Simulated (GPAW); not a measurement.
CaO (honeycomb monolayer), treated twice.

The cell holds 2 atoms: 1 Ca and 1 O. Its edges and angles: a = 3.703 Å, b = 3.703 Å, c = 11.400 Å, α = 90.0°, β = 90.0°, γ = 120.0°. Vacuum lies along c.

```xyz
2
Lattice="3.7032 0.0000 0.0000 -1.8516 3.2071 0.0000 0.0000 0.0000 11.4000" Properties=species:S:1:pos:R:3
Ca    0.0000    2.1381    5.6980
O     1.8516    1.0690    5.7017
```

The structure was relaxed with LDA. The runs that relaxed it are not among those shown.

The first (GPAW, one-shot HSE06 on LDA, PAW, 9×9×1 mesh, static) moved the gap on the mesh from 2.62 eV to 4.26 eV.

Q: What gap does the second give (GPAW, one-shot PBE0 on LDA, PAW, 9×9×1 mesh, static)?

5.00 eV, that is +0.74 eV from the first. A hybrid holds a fixed share of exchange, and no screening is computed.

Wall times in the study that this comes from, which may hold more runs than are used here (GPAW, CaO, 2 atoms, k-mesh 9×9×1, cutoff 600 eV), all on 4 MPI ranks of Arm Neoverse V1, shared host:

| run | level | wall time |
| --- | --- | --- |
| SCF | LDA | 11 s |
| hybrid levels | HSE06 on LDA | 4.3 s |
| hybrid levels | PBE0 on LDA | 5.7 s |

Each time is that of one step. Some steps read the files of earlier runs, which need not all be listed here.

[Paths, hosts, dates, memory and timing lines, banners, echoed tables and standing remarks are left out of the program output.]

[Logs are printed without paths, hosts, clocks, repeated set-up lines and the standing remarks that a program may print on its own settings, such as how far it seeks lower states.]

[Runs of the session that timed out or met a known fault of the program may be left out.]

[Hosts, paths, dates, database ids (printed as entryN), source tags and the programs' standing remarks are cut or masked in the printed files.]
